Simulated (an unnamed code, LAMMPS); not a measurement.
# A ladder of settings on Li+ BF4- in ethylene carbonate and dimethyl sulfoxide and propylene carbonate at 380 K (188 atoms), part 4 of 4

Aim: see how far forces, energy, pressure and gap of Li+ BF4- in ethylene carbonate and dimethyl sulfoxide and propylene carbonate at 380 K (188 atoms) move when the settings change, and what each change costs. A setting counts as converged where the r.m.s. difference of forces stays under 1 % of the r.m.s. force.

unnamed code; Kohn-Sham DFT, PBE+D3(BJ), PAW (set soft_2), plane waves.

The cell: 44 C, 34 O, 76 H, 4 S, 5 B, 20 F and 5 Li. The network of contacts between molecules at the start is that of the classical potential that made the cell. The density was typed from a rule of thumb and may lie off the real one at this temperature. Only the Γ point is sampled in the main run, in a cell whose shortest periodic width is 13 Å.

So far. Step 12 (Another try, on a changed input): The fault in the input: an unknown element (crystal.atoms[0].symbol = "c"). The fix is to type the element's symbol rightly. Step 13 (Other settings): Forces differ from the reference by 0.018 meV/Å r.m.s., 0.0017 % of their size, well within a tolerance of 1 %.

### 15. What the reference run shows (continued)

Valence density in the bc plane at fractional x = 0.042, with atoms of C and O and H and B and F within 0.2 Å of it. It is the smooth field of the valence electrons, not physical close to the nuclei.

Ten steps, logarithmic in the rise over the least value, from '0' (0.00 × 1e0 e/Å³) to '9' (8.14 × 1e0 e/Å³), each cell a mean:
```
0011211124676310001100122221000000000
0001111012454210000012444210000000000
0000110000111100000025897410000000000
0000000000011222210026998410000000000
2100000000023555431013454200000000122
4210000000235666531000010000000012455
5310000002355566532100000000001234666
6531000002355445542100000000123445666
9863100001234446763100000000245544457
8752000000123468985200000000134422247
5431000001122346763100000000011111235
4432100000111112221000000000000000123
4542100000111100000000000000000000012
2322100001122100000000000000000000001
0122111001222100000000000000000000000
0366211123442100000000000000013442100
1244100147985200000000000000147986211
4310000147985200000000000000147986334
8631000023442100011100000000024554468
7520000001111111344310000000135554457
2210000001234334566420000001357754323
0001100001345555666421000000246532100
0023210012344444566531011110012210000
0122211013565322234421123321000000000
```
Columns run along b (13.3 Å), rows up along c (13.3 Å). Atoms in or near the plane, at fractional coordinates: C at (0.95, 0.71), O at (0.01, 0.62), H at (0.82, 0.62), C at (0.39, 0.76), O at (0.44, 0.59), C at (0.46, 0.10), B at (0.90, 0.19), F at (0.85, 0.28), F at (0.62, 0.86).

Mean intrinsic-atomic-orbital charges: B +0.86, C -0.09, F -0.44, H +0.20, Li +0.78, O -0.45 e.

### 16. Distances and neighbours

Bonds and neighbours are counted at the geometry of the runs.

Density 1.24 g/cm³, 12.48 Å³ an atom.

Pair distribution functions g(r), in bins of 0.2 Å:

```csv
r (Å),total,H-H,H-C,H-O,H-F,H-B,H-Li
1.00,2.09,0.00,11.05,0.00,0.00,0.00,0.00
1.20,1.64,0.00,6.80,0.00,0.00,0.00,0.00
1.40,1.91,0.00,0.00,0.00,0.00,0.00,0.00
1.60,0.35,0.81,0.00,0.00,0.00,0.00,0.00
1.80,1.01,4.85,0.00,0.00,0.00,0.00,0.00
2.00,0.68,0.09,0.74,2.42,0.00,0.00,0.00
2.20,1.54,0.62,2.58,0.55,0.61,0.00,0.00
2.40,1.01,1.61,0.48,0.54,0.30,0.00,0.00
2.60,0.61,1.06,0.50,1.17,0.72,0.00,0.00
2.80,0.79,0.96,1.00,1.60,0.94,0.31,0.00
3.00,0.85,0.89,1.17,1.16,1.02,1.09,0.54
3.20,0.87,0.73,0.92,1.69,0.84,0.24,0.47
3.40,0.82,0.76,0.87,0.66,0.74,1.69,1.23
3.60,0.96,0.93,1.02,1.23,1.28,1.53,1.13
3.80,0.92,0.87,0.70,1.00,1.23,1.52,1.19
4.00,0.88,0.97,0.75,1.04,0.84,1.06,0.47
4.20,0.98,0.72,0.76,1.42,0.87,1.67,0.83
4.40,1.03,0.92,1.04,0.86,1.42,1.14,1.62
4.60,0.94,0.93,0.98,0.85,1.04,1.06,1.29
4.80,0.98,0.84,1.04,0.89,1.19,0.74,1.18
5.00,1.08,0.97,1.09,1.11,1.27,1.28,1.26
5.20,1.10,0.81,1.04,1.19,1.21,1.09,1.91
5.40,1.04,1.10,0.91,0.98,1.16,1.51,1.10
5.60,1.10,1.12,1.00,1.14,0.86,0.78,1.72
5.80,1.08,1.01,1.02,1.00,1.36,1.18,1.46
6.00,1.03,1.00,1.05,1.00,0.97,1.09,1.10
6.20,1.02,1.07,0.98,0.90,1.02,1.14,1.28
6.40,0.99,0.92,1.12,1.06,0.96,1.14,0.91
```

A closer look about C113, which bears the longest force: 10 atoms, nearest first, numbered in the order of the input, with positions taken from that point.

```csv
atom,x,y,z,distance (Å),intrinsic-atomic-orbital charge (e),Fx,Fy,Fz (eV/Å)
C113,0.00,0.00,0.00,0.00,-0.12,-4.15,2.50,-3.49
H117,-0.41,1.07,0.00,1.14,0.21,0.60,-1.22,1.03
H118,-0.82,-0.60,-0.58,1.16,0.16,0.29,0.43,1.92
C112,0.69,-0.68,1.07,1.44,-0.15,-1.17,-0.78,1.99
O114,0.91,0.00,-1.12,1.45,-0.33,1.53,-0.52,0.44
H115,-0.01,-1.26,1.71,2.13,0.23,0.32,0.50,-0.03
C110,1.48,-1.21,-0.94,2.13,0.66,1.35,-1.45,-2.56
H116,1.28,-0.03,1.71,2.14,0.21,0.55,0.10,0.11
O111,1.43,-1.64,0.34,2.21,-0.32,0.92,-0.28,-1.24
O109,1.93,-1.86,-1.90,3.29,-0.51,-0.14,0.68,2.40
```

### 17. What came out

- free energy per atom: -282.6712 eV/atom
- pressure: 2.577 GPa
- r.m.s. force component: 1.083 eV/Å
- gap (highest filled to lowest empty level): 3.192 eV
- wall time of the 10 DFT runs: 9.6 min

In words: Tightening the reference moves its forces by 0.42 % with a cutoff of 600 eV and 0.019 % with the k-mesh 2×2×2, within the tolerance. Of the other numerical variants, scf.mixing.algorithm = "msr1", scf.mixing.beta = 0.1 and scf.mixing.ndim = 2 (0.0017 %), support functions medium (0.51 %) and support functions low (0.51 %) stay within 1 % of the reference. Among the changes of functional, dispersion, potentials or spin set against this reference that can be judged, functional r2SCAN+D3(BJ) (500 eV) moves the forces most, by 201 meV/Å r.m.s. (19 %). Left aside here: spin polarised (0.017 meV/Å). At 188 atoms the fastest of the runs at a preset level, support functions low, takes roughly 7.9 times the time of plane waves (whose run also made extra analyses, so the like-for-like ratio is larger), in 15 SCF cycles against 11. Differences between support functions and plane waves include what basis error the plane-wave run still has.

Between filled and empty levels lie 3.19 eV (at Γ alone); a semilocal functional tends to put such gaps too low. In a disordered cell it changes from sample to sample and from frame to frame.

**Limits.** In the spin-polarised runs the search for a state of lower energy was switched off. The force components of 1.1 eV/Å r.m.s. hold both thermal displacement and the mismatch between the potential that made the cell and DFT, above all in bond lengths inside molecules. The pressure of 2.6 GPa is that of one thermal frame, in which the classical model's bond lengths enter as well as the volume, without the kinetic term and with the strain of bonds inside molecules.

Measured cost of this study's runs, whether or not they are used above (Li5B5H76C44S4O34F20, 188 atoms), on shared hosts:

| program | run | level | k-mesh | cutoff | hardware | runs | wall time |
| --- | --- | --- | --- | --- | --- | --- | --- |
| unnamed code | SCF and DOS | PBE+D3(BJ) | 1×1×1 | 420 eV | 8 threads of Intel Xeon Platinum 8559C (Emerald Rapids) | 2 | 14 to 16 s each |
| unnamed code | SCF and DOS | PBE+D3(BJ), medium-accuracy support functions | 1×1×1 | 631 eV | 8 threads of Intel Xeon Platinum 8559C (Emerald Rapids) | 1 | 2 min |
| unnamed code | SCF and DOS | PBE+D3(BJ), low-accuracy support functions | 1×1×1 | 420 eV | 8 threads of Intel Xeon Platinum 8559C (Emerald Rapids) | 1 | 1.8 min |
| unnamed code | SCF and DOS | PBE+D3(BJ) | 2×2×2 | 420 eV | 8 threads of Intel Xeon Platinum 8559C (Emerald Rapids) | 1 | 2.3 min |
| unnamed code | SCF and DOS | PBE+D3(BJ) | 1×1×1 | 1050 eV | 8 threads of Intel Xeon Platinum 8559C (Emerald Rapids) | 1 | 94 s |
| unnamed code | SCF and DOS | PBE+D3(BJ) | 1×1×1 | 600 eV | 8 threads of Intel Xeon Platinum 8559C (Emerald Rapids) | 1 | 21 s |
| unnamed code | SCF and DOS | PBE+D3(BJ), spin-polarised | 1×1×1 | 420 eV | 8 threads of Intel Xeon Platinum 8559C (Emerald Rapids) | 1 | 15 s |
| unnamed code | SCF and DOS | r2SCAN+D3(BJ) | 1×1×1 | 500 eV | 8 threads of Intel Xeon Platinum 8559C (Emerald Rapids) | 1 | 34 s |
| unnamed code | SCF and DOS | BLYP+D3(BJ) | 1×1×1 | 420 eV | 8 threads of Intel Xeon Platinum 8559C (Emerald Rapids) | 1 | 13 s |

[Logs are printed without paths, hosts, clocks, repeated set-up lines and the standing remarks that a program may print on its own settings, such as how far it seeks lower states.]

[Hosts, paths, dates, database ids (printed as entryN), source tags and the programs' standing remarks are cut or masked in the printed files.]
